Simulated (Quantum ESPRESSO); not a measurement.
# Strain and the band edges of BeH2 (invented, CdI2 type)

What does a small strain do to the gap and valleys of BeH2 (invented, CdI2 type)? The cell was relaxed beforehand at this level; its volume lies 36.4 % under that of the starting entry.

Method: DFT PBEsol, scalar-relativistic, plane waves, PseudoDojo norm-conserving pseudopotentials, in Quantum ESPRESSO 7.5.

## 1. Starting point

It takes space group P-3m1 (No. 164, trigonal). Conventional cell: a = 2.312 Å, b = 2.312 Å, c = 4.103 Å, α = 90.00°, β = 90.00°, γ = 120.00°. Nearest to Be lie 6 H at 1.60 Å. Nearest to H lie 3 Be at 1.60 Å. Farther neighbours are not listed.

Coordinates:

```cif
data_structure
_symmetry_space_group_name_H-M 'P-3m1'
_symmetry_Int_Tables_number 164
_cell_length_a 2.3118
_cell_length_b 2.3118
_cell_length_c 4.1029
_cell_angle_alpha 90.000
_cell_angle_beta 90.000
_cell_angle_gamma 120.000
_cell_volume 18.99
loop_
_atom_site_label
_atom_site_type_symbol
_atom_site_symmetry_multiplicity
_atom_site_Wyckoff_symbol
_atom_site_fract_x
_atom_site_fract_y
_atom_site_fract_z
_atom_site_occupancy
Be1 Be 1 a 0.00000 0.00000 0.00000 1
H1 H 2 d 0.33333 0.66667 0.21505 1
```

## 2. Ground state

The self-consistent density of the unstrained cell, on which its band runs build.

scf.in

```
 &control
    calculation='scf',
    prefix='x',
    outdir='./tmp',
    pseudo_dir='./pseudo',
    tprnfor=.true.,
    tstress=.true.,
 /
 &system
    ibrav=0,
    nat=3,
    ntyp=2,
    ecutwfc=88.0,
    occupations='fixed',
    nbnd=5,
 /
 &electrons
    conv_thr=1.0d-12,
    mixing_beta=0.7,
    electron_maxstep=100,
 /
ATOMIC_SPECIES
 Be      9.0122  Be.upf
 H       1.0080  H.upf
CELL_PARAMETERS angstrom
     2.311763085    0.000000000    0.000000000
    -1.155881542    2.002045559    0.000000000
     0.000000000    0.000000000    4.102859969
ATOMIC_POSITIONS crystal
 Be     0.000000000   0.000000000   0.000000000
 H      0.333333333   0.666666667   0.215049775
 H      0.666666667   0.333333333   0.784950225
K_POINTS automatic
 9 9 4 0 0 0
```

Launch:

```bash
$ OMP_NUM_THREADS=1 mpirun -n 4 pw.x -nk 4 -in scf.in > scf.out
```

Output:

```text
Program PWSCF v.7.5

     This program is part of the open-source Quantum ESPRESSO suite
     for quantum simulation of materials; please cite
         "P. Giannozzi et al., J. Phys.:Condens. Matter 21 395502 (2009);
         "P. Giannozzi et al., J. Phys.:Condens. Matter 29 465901 (2017);
         "P. Giannozzi et al., J. Chem. Phys. 152 154105 (2020);
     in publications or presentations arising from this work. More details at

     Message from routine setup:
[...]
SCF correction compared to forces is large: reduce conv_thr to get better values

     Computing stress (Cartesian axis) and pressure

          total   stress  (Ry/bohr**3)                   (kbar)     P=       -0.03
   0.00000001  -0.00000000   0.00000000            0.00       -0.00        0.00
  -0.00000000   0.00000001   0.00000000           -0.00        0.00        0.00
   0.00000000   0.00000000  -0.00000066            0.00        0.00       -0.10

     Writing all to output data dir ./tmp/x.save/ :
     XML data file, charge density, pseudopotentials, collected wavefunctions

   JOB DONE.
[key lines of the parts left out:]
!    total energy              =     -30.05999691 Ry
convergence has been achieved in  10 iterations
```

Elapsed: 2.2 s, on 4 MPI ranks of Arm Neoverse V2, shared host; peak memory 0.08 GiB.

A gap read on the k-mesh alone can miss the band edges.

Numbers from this step:

```
free energy                  : -408.9871 eV
energy per atom              : -136.3290 eV
volume per atom              : 6.330 Å³
pressure                     : -0.003333 GPa
gap on the ground-state mesh : 4.024 eV
```

At this level the gap is 4.02 eV on the k-mesh of the self-consistent run, which can miss the band edges.

## 3. Curvature at the band edges

Central differences along 13 directions give the curvature at each extremum. Two step lengths are used, which the caption names.

bands.in

```
 &control
  verbosity = 'high'
    calculation='bands',
    prefix='x',
    outdir='./tmp',
    pseudo_dir='./pseudo',
 /
 &system
  nbnd = 12
    ibrav=0,
    nat=3,
    ntyp=2,
    ecutwfc=88.0,
    occupations='fixed',
 /
 &electrons
  diago_full_acc = .true.
  diago_thr_init = 1.0d-9
    conv_thr=1.0d-12,
    mixing_beta=0.7,
    electron_maxstep=100,
 /
ATOMIC_SPECIES
 Be      9.0122  Be.upf
 H       1.0080  H.upf
CELL_PARAMETERS angstrom
     2.311763085    0.000000000    0.000000000
    -1.155881542    2.002045559    0.000000000
     0.000000000    0.000000000    4.102859969
ATOMIC_POSITIONS crystal
 Be     0.000000000   0.000000000   0.000000000
 H      0.333333333   0.666666667   0.215049775
 H      0.666666667   0.333333333   0.784950225
K_POINTS crystal
 212
   0.000000000  0.436137752 -0.339211633 1
   0.014717141  0.428779182 -0.339211633 1
   0.000000000  0.448883170 -0.339211633 1
   0.000000000  0.436137752 -0.313092015 1
   0.010406590  0.439946828 -0.339211633 1
   0.010406590  0.421922086 -0.339211633 1
   0.010406590  0.430934457 -0.320742274 1
   0.010406590  0.430934457 -0.357680992 1
      [... 204 more points cut here ...]
```

Launch:

```bash
$ OMP_NUM_THREADS=1 mpirun -n 4 pw.x -nk 4 -in bands.in > bands.out
```

Output:

```text
[banner, memory and clock lines left out]
Program PWSCF v.7.5

     Atomic positions and unit cell read from directory:
     ./tmp/x.save/

     Message from routine setup:
     using ibrav=0 with symmetry is DISCOURAGED, use correct ibrav instead

     G-vector sticks info

     bravais-lattice index     =            0
     lattice parameter (alat)  =       4.3686  a.u.
     unit-cell volume          =     128.1447 (a.u.)^3
     number of atoms/cell      =            3
     number of atomic types    =            2
     number of electrons       =         6.00
[...]
20.5889  22.8034  26.5480  26.7227

          k = 0.0000 0.5183-0.1911 (  1767 PWs)   bands (ev):

   -96.3230  -3.3876   1.0811   5.1626   8.2319  14.1269  15.7598  19.0978
    20.7445  22.7611  26.5896  26.7146

          k = 0.0000 0.5036-0.1764 (  1774 PWs)   bands (ev):

   -96.3232  -3.5636   1.0813   5.1327   8.7644  14.1663  15.1853  19.0400
    20.8580  22.8035  26.7807  26.8127

     [... levels at further points cut ...]
          k =-0.0994 0.4565-0.0690 (  1781 PWs)   bands (ev):

   -96.3236  -4.1320   1.2637   5.8936  11.0570  11.6912  13.3353  18.7336
    20.6832  23.0552  28.2930  30.6148

     XML data file, pseudopotentials, collected wavefunctions
```

The job ended after 7.6 s (4 MPI ranks; peak memory 0.08 GiB; 30 s of CPU time).

Numbers from this step:

```
gap                             : 3.719 eV
least direct gap at the extrema : 4.091 eV
```

Principal masses from central differences at 0.008 and 0.03 1/Å; none where several bands meet, where no mass tensor could be fitted or where the gap at the point is too small for a parabola; 0.04 and 0.08 1/Å away from Γ, extrapolated to zero step, since the plane-wave count jumps with k; further search points (duplicates, points on the flank of a listed extremum, points without a mass tensor) are left out. Band extrema:

```tsv
band	point	k1	k2	k3	valleys in the zone	degeneracy	E - E_VBM (eV)	direct gap there (eV)	m1 (m_e)	m2 (m_e)	m3 (m_e)	DOS mass of one valley (m_e)	conductivity mass (m_e)	non-parabolicity (1/eV)
conduction	(0,0.44,-0.34)	0	0.4361	-0.3392	6	1	3.719	4.091	0.149	0.858	1.4	0.564	0.349	-
conduction	Γ	0	0	0	1	1	4.473	8.585	0.235	1.32	1.32	0.744	0.52	-
valence	Γ-K 0.73	0.2436	0.2437	-1.00e-4	6	1	0	5.726	0.275	1.07	6.64	1.25	0.635	-
```

The refined gap is 3.719 eV, 304 meV under the value on the ground-state mesh, which misses an extremum.

## 4. Ground state of the strained cell: uniform, +1 %

Uniform scaling of the cell gives the volume potentials and the stiffness against it.

The cell differs from the one that the last finished run ended in (a 2.312 → 2.335 Å, b 2.312 → 2.335 Å, c 4.103 → 4.144 Å).

relax.in

```
 &control
    calculation='relax',
    prefix='x',
    outdir='./tmp',
    pseudo_dir='./pseudo',
    tprnfor=.true.,
    tstress=.true.,
    forc_conv_thr=1.5d-04,
    etot_conv_thr=1.0d-06,
    nstep=40,
 /
 &system
    ibrav=0,
    nat=3,
    ntyp=2,
    ecutwfc=88.0,
    occupations='fixed',
    nbnd=5,
 /
 &electrons
    conv_thr=1.0d-10,
    mixing_beta=0.7,
    electron_maxstep=100,
 /
 &ions
 /
ATOMIC_SPECIES
 Be      9.0122  Be.upf
 H       1.0080  H.upf
CELL_PARAMETERS angstrom
     2.334880716    0.000000000    0.000000000
    -1.167440358    2.022066015    0.000000000
     0.000000000    0.000000000    4.143888569
ATOMIC_POSITIONS crystal
 Be     0.000000000   0.000000000   0.000000000
 H      0.333333333   0.666666667   0.215049775
 H      0.666666667   0.333333333   0.784950225
K_POINTS automatic
 9 9 4 0 0 0
```

Launch:

```bash
$ OMP_NUM_THREADS=1 mpirun -n 4 pw.x -nk 4 -in relax.in > relax.out
```

Output:

```text
[banner, memory and clock lines left out]
Program PWSCF v.7.5

     Message from routine setup:
     using ibrav=0 with symmetry is DISCOURAGED, use correct ibrav instead

     G-vector sticks info

     bravais-lattice index     =            0
     lattice parameter (alat)  =       4.4123  a.u.
     unit-cell volume          =     132.0276 (a.u.)^3
     number of atoms/cell      =            3
     number of atomic types    =            2
     number of electrons       =         6.00
[...]
bfgs converged in   7 scf cycles and   6 bfgs steps
     (criteria: energy <  1.0E-06 Ry, force <  1.5E-04 Ry/Bohr)

     End of BFGS Geometry Optimization

     Final energy             =     -30.0597954253 Ry

     File ./tmp/x.bfgs deleted, as requested
Begin final coordinates

ATOMIC_POSITIONS (crystal)
[...]
H                0.3333333330        0.6666666670        0.2115742452
H                0.6666666670        0.3333333330        0.7884257548
End final coordinates

     XML data file, charge density, pseudopotentials, collected wavefunctions
[key lines of the parts left out:]
!    total energy              =     -30.05979543 Ry
convergence has been achieved in   1 iterations
```

Wall time 6 s (4 MPI ranks); peak memory 0.13 GiB.

Relaxation path:

```tsv
step	energy less that of the first step (eV)	largest force (eV/Å)
1	0.0000	0.0972
2	-0.0004	0.0838
3	-0.0007	0.0690
4	-0.0011	0.0467
5	-0.0014	0.0132
6	-0.0014	0.0000
7	-0.0014	0.0000
```

The atoms that moved most (Å):

```tsv
atom	dx	dy	dz	length
H2	0.000	0.000	-0.014	0.014
H3	0.000	0.000	0.014	0.014
```

The relaxed structure:

```
CELL_PARAMETERS angstrom
2.33488 0.00000 0.00000
-1.16744 2.02207 0.00000
0.00000 0.00000 4.14389
ATOMIC_POSITIONS crystal
Be 0.00000 0.00000 0.00000
H 0.33333 0.66667 0.21157
H 0.66667 0.33333 0.78843
```

The relaxation ends 0.5 meV an atom lower, with a largest force of 3.2e-5 eV/Å.

## 5. Strained cell: uniform, +1 %

The levels at the band extrema in this cell.

bands.in

```
 &control
  verbosity = 'high'
    calculation='bands',
    prefix='x',
    outdir='./tmp',
    pseudo_dir='./pseudo',
 /
 &system
  nbnd = 9
    ibrav=0,
    nat=3,
    ntyp=2,
    ecutwfc=88.0,
    occupations='fixed',
 /
 &electrons
  diago_full_acc = .true.
  diago_thr_init = 1.0d-9
    conv_thr=1.0d-10,
    mixing_beta=0.7,
    electron_maxstep=100,
 /
 ATOMIC_SPECIES
 Be      9.0122  Be.upf
 H       1.0080  H.upf
CELL_PARAMETERS angstrom
     2.334880716    0.000000000    0.000000000
    -1.167440358    2.022066015    0.000000000
     0.000000000    0.000000000    4.143888569
ATOMIC_POSITIONS crystal
 Be     0.000000000   0.000000000   0.000000000
 H      0.333333333   0.666666667   0.211574245
 H      0.666666667   0.333333333   0.788425755
K_POINTS crystal
 9
  -0.436137752  0.436137752  0.339211633 1
   0.000000000 -0.436137752  0.339211633 1
  -0.436137752  0.000000000 -0.339211633 1
  -0.487255112  0.243687907  0.000100390 1
  -0.243567205 -0.243687907  0.000100390 1
  -0.487255112  0.243567205 -0.000100390 1
  -0.243567205  0.487255112 -0.000100390 1
  -0.243687907 -0.243567205 -0.000100390 1
   0.243687907 -0.487255112 -0.000100390 1
```

Launch:

```bash
$ OMP_NUM_THREADS=1 mpirun -n 4 pw.x -nk 4 -in bands.in > bands.out
```

Output:

```text
[banner, memory and clock lines left out]
Program PWSCF v.7.5

     Atomic positions and unit cell read from directory:
     ./tmp/x.save/

     Message from routine setup:
     using ibrav=0 with symmetry is DISCOURAGED, use correct ibrav instead

     G-vector sticks info

     bravais-lattice index     =            0
     lattice parameter (alat)  =       4.4123  a.u.
     unit-cell volume          =     132.0276 (a.u.)^3
     number of atoms/cell      =            3
     number of atomic types    =            2
     number of electrons       =         6.00
[...]
k = 0.0000-0.5036 0.1911 (  1829 PWs)   bands (ev):

   -96.5888  -3.6950   0.8186   4.9170   8.3720  13.6946  15.2337  18.9147
    19.9697

          k =-0.4361-0.2518-0.1911 (  1829 PWs)   bands (ev):

   -96.5888  -3.6950   0.8186   4.9170   8.3720  13.6946  15.2337  18.9147
    19.9697

          k =-0.4873 0.0001 0.0001 (  1825 PWs)   bands (ev):

   -96.5886  -3.8446   1.1726   6.8656   8.5763  11.5948  13.7250  14.9424
    20.1368

     [... levels at further points cut ...]
          k = 0.2437-0.4219-0.0001 (  1825 PWs)   bands (ev):

   -96.5886  -3.8446   1.1726   6.8656   8.5763  11.5948  13.7250  14.9424
    20.1368

     XML data file, pseudopotentials, collected wavefunctions
```

Wall time 1 s (4 MPI ranks); peak memory 0.13 GiB; 3.6 s of CPU time.

From the highest filled level of the list; bands 1 to 3 are filled. Levels at the listed points:

```tsv
k1	k2	k3	band 1 (eV)	band 2 (eV)	band 3 (eV)	band 4 (eV)	band 5 (eV)	band 6 (eV)
-0.4361	0.4361	0.3392	-97.76	-4.868	-0.354	3.744	7.199	12.52
0	-0.4361	0.3392	-97.76	-4.868	-0.354	3.744	7.199	12.52
-0.4361	0	-0.3392	-97.76	-4.868	-0.354	3.744	7.199	12.52
-0.4873	0.2437	1.00e-4	-97.76	-5.017	0	5.693	7.404	10.42
-0.2436	-0.2437	1.00e-4	-97.76	-5.017	0	5.693	7.404	10.42
-0.4873	0.2436	-1.00e-4	-97.76	-5.017	0	5.693	7.404	10.42
-0.2436	0.4873	-1.00e-4	-97.76	-5.017	0	5.693	7.404	10.42
-0.2437	-0.2436	-1.00e-4	-97.76	-5.017	0	5.693	7.404	10.42
0.2437	-0.4873	-1.00e-4	-97.76	-5.017	0	5.693	7.404	10.42
```

## 6. Ground state of the strained cell: uniform, -1 %

The same strain reversed: the difference of the two runs gives the linear term.

The cell differs from the one that the last finished run ended in (a 2.335 → 2.289 Å, b 2.335 → 2.289 Å, c 4.144 → 4.062 Å).

Edit relax.in of step 4 so:

```diff
@@ -30,5 +30,5 @@
 CELL_PARAMETERS angstrom
-     2.334880716    0.000000000    0.000000000
-    -1.167440358    2.022066015    0.000000000
-     0.000000000    0.000000000    4.143888569
+     2.288645454    0.000000000    0.000000000
+    -1.144322727    1.982025104    0.000000000
+     0.000000000    0.000000000    4.061831369
 ATOMIC_POSITIONS crystal
```

Launch:

```bash
$ OMP_NUM_THREADS=1 mpirun -n 4 pw.x -nk 4 -in relax.in > relax.out
```

Output:

```text
[banner, memory and clock lines left out]
Program PWSCF v.7.5

     Message from routine setup:
     using ibrav=0 with symmetry is DISCOURAGED, use correct ibrav instead

     G-vector sticks info

     bravais-lattice index     =            0
     lattice parameter (alat)  =       4.3249  a.u.
     unit-cell volume          =     124.3387 (a.u.)^3
     number of atoms/cell      =            3
     number of atomic types    =            2
     number of electrons       =         6.00
[...]
bfgs converged in   6 scf cycles and   5 bfgs steps
     (criteria: energy <  1.0E-06 Ry, force <  1.5E-04 Ry/Bohr)

     End of BFGS Geometry Optimization

     Final energy             =     -30.0597791624 Ry

     File ./tmp/x.bfgs deleted, as requested
Begin final coordinates

ATOMIC_POSITIONS (crystal)
[...]
H                0.3333333330        0.6666666670        0.2185605936
H                0.6666666670        0.3333333330        0.7814394064
End final coordinates

     XML data file, charge density, pseudopotentials, collected wavefunctions
[key lines of the parts left out:]
!    total energy              =     -30.05977916 Ry
convergence has been achieved in   5 iterations
```

Run time: 4.2 s. Hardware: 4 MPI ranks; peak memory 0.13 GiB; 16 s of CPU time.

Step by step:

```tsv
step	energy less that of the first step (eV)	largest force (eV/Å)
1	0.0000	0.1029
2	-0.0004	0.0875
3	-0.0008	0.0707
4	-0.0012	0.0455
5	-0.0015	0.0078
6	-0.0015	0.0000
```

The atoms that moved most (Å):

```tsv
atom	dx	dy	dz	length
H2	0.000	0.000	0.014	0.014
H3	0.000	0.000	-0.014	0.014
```

Final coordinates:

```
CELL_PARAMETERS angstrom
2.28865 0.00000 0.00000
-1.14432 1.98203 0.00000
0.00000 0.00000 4.06183
ATOMIC_POSITIONS crystal
Be 0.00000 0.00000 0.00000
H 0.33333 0.66667 0.21856
H 0.66667 0.33333 0.78144
```

The relaxation ends 0.5 meV an atom lower, with a largest force of 2.0e-5 eV/Å.

## 7. Strained cell: uniform, -1 %

Edit bands.in of step 5 so:

```diff
@@ -26,9 +26,9 @@
 CELL_PARAMETERS angstrom
-     2.334880716    0.000000000    0.000000000
-    -1.167440358    2.022066015    0.000000000
-     0.000000000    0.000000000    4.143888569
+     2.288645454    0.000000000    0.000000000
+    -1.144322727    1.982025104    0.000000000
+     0.000000000    0.000000000    4.061831369
 ATOMIC_POSITIONS crystal
  Be     0.000000000   0.000000000   0.000000000
- H      0.333333333   0.666666667   0.211574245
- H      0.666666667   0.333333333   0.788425755
+ H      0.333333333   0.666666667   0.218560594
+ H      0.666666667   0.333333333   0.781439406
 K_POINTS crystal
```

Launch:

```bash
$ OMP_NUM_THREADS=1 mpirun -n 4 pw.x -nk 4 -in bands.in > bands.out
```

Output:

```text
[banner, memory and clock lines left out]
Program PWSCF v.7.5

     Atomic positions and unit cell read from directory:
     ./tmp/x.save/

     Message from routine setup:
     using ibrav=0 with symmetry is DISCOURAGED, use correct ibrav instead

     G-vector sticks info

     bravais-lattice index     =            0
     lattice parameter (alat)  =       4.3249  a.u.
     unit-cell volume          =     124.3387 (a.u.)^3
     number of atoms/cell      =            3
     number of atomic types    =            2
     number of electrons       =         6.00
[...]
k = 0.0000-0.5036 0.1911 (  1723 PWs)   bands (ev):

   -96.0505  -3.3725   1.2538   5.3389   8.9239  14.6720  15.8808  19.8407
    21.2041

          k =-0.4361-0.2518-0.1911 (  1723 PWs)   bands (ev):

   -96.0505  -3.3725   1.2538   5.3389   8.9239  14.6720  15.8808  19.8407
    21.2041

          k =-0.4873 0.0001 0.0001 (  1728 PWs)   bands (ev):

   -96.0503  -3.5480   1.6464   7.4061   9.2176  12.1889  14.5264  15.8138
    20.9250

     [... levels at further points cut ...]
          k = 0.2437-0.4219-0.0001 (  1728 PWs)   bands (ev):

   -96.0503  -3.5480   1.6464   7.4061   9.2176  12.1889  14.5264  15.8138
    20.9250

     XML data file, pseudopotentials, collected wavefunctions
```

It took 0.92 s on 4 MPI ranks; peak memory 0.13 GiB.

From the highest filled level of the list; bands 1 to 3 are filled. Levels at the listed points:

```tsv
k1	k2	k3	band 1 (eV)	band 2 (eV)	band 3 (eV)	band 4 (eV)	band 5 (eV)	band 6 (eV)
-0.4361	0.4361	0.3392	-97.7	-5.019	-0.3926	3.692	7.278	13.03
0	-0.4361	0.3392	-97.7	-5.019	-0.3926	3.692	7.278	13.03
-0.4361	0	-0.3392	-97.7	-5.019	-0.3926	3.692	7.278	13.03
-0.4873	0.2437	1.00e-4	-97.7	-5.194	0	5.76	7.571	10.54
-0.2436	-0.2437	1.00e-4	-97.7	-5.194	0	5.76	7.571	10.54
-0.4873	0.2436	-1.00e-4	-97.7	-5.194	0	5.76	7.571	10.54
-0.2436	0.4873	-1.00e-4	-97.7	-5.194	0	5.76	7.571	10.54
-0.2437	-0.2436	-1.00e-4	-97.7	-5.194	0	5.76	7.571	10.54
0.2437	-0.4873	-1.00e-4	-97.7	-5.194	0	5.76	7.571	10.54
```

## 8. Ground state of the strained cell: along x, +1 %

A stretch along x gives the potentials and stresses for that axis.

The cell differs from the one that the last finished run ended in (a 2.289 → 2.335 Å, b 2.289 → 2.318 Å, c 4.062 → 4.103 Å, γ 120.0 → 120.2°).

Edit relax.in of step 6 so:

```diff
@@ -30,5 +30,5 @@
 CELL_PARAMETERS angstrom
-     2.288645454    0.000000000    0.000000000
-    -1.144322727    1.982025104    0.000000000
-     0.000000000    0.000000000    4.061831369
+     2.334880716    0.000000000    0.000000000
+    -1.167440358    2.002045559    0.000000000
+     0.000000000    0.000000000    4.102859969
 ATOMIC_POSITIONS crystal
```

Launch:

```bash
$ OMP_NUM_THREADS=1 mpirun -n 4 pw.x -nk 4 -in relax.in > relax.out
```

Output:

```text
[banner, memory and clock lines left out]
Program PWSCF v.7.5

     Message from routine setup:
     using ibrav=0 with symmetry is DISCOURAGED, use correct ibrav instead

     G-vector sticks info

     bravais-lattice index     =            0
     lattice parameter (alat)  =       4.4123  a.u.
     unit-cell volume          =     129.4261 (a.u.)^3
     number of atoms/cell      =            3
     number of atomic types    =            2
     number of electrons       =         6.00
[...]
bfgs converged in   5 scf cycles and   4 bfgs steps
     (criteria: energy <  1.0E-06 Ry, force <  1.5E-04 Ry/Bohr)

     End of BFGS Geometry Optimization

     Final energy             =     -30.0599124583 Ry

     File ./tmp/x.bfgs deleted, as requested
Begin final coordinates

ATOMIC_POSITIONS (crystal)
[...]
H                0.3331365802        0.6662731614        0.2144430929
H                0.6668634198        0.3337268386        0.7855569071
End final coordinates

     XML data file, charge density, pseudopotentials, collected wavefunctions
[key lines of the parts left out:]
!    total energy              =     -30.05991246 Ry
convergence has been achieved in   5 iterations
```

Elapsed: 9.2 s, on 4 MPI ranks; peak memory 0.13 GiB; 36 s of CPU time.

Hardly anything moved in the relaxation; the energy changed by under 0.2 meV an atom.

(Part 1 of 2 ends here.)

[Launcher and loader lines and one remark on files are left out of these logs.]

[Logs are printed without paths, hosts, clocks, repeated set-up lines and the standing remarks that a program may print on its own settings, such as how far it seeks lower states.]

[Hosts, paths, dates, database ids (printed as entryN), source tags and the programs' standing remarks are cut or masked in the printed files.]
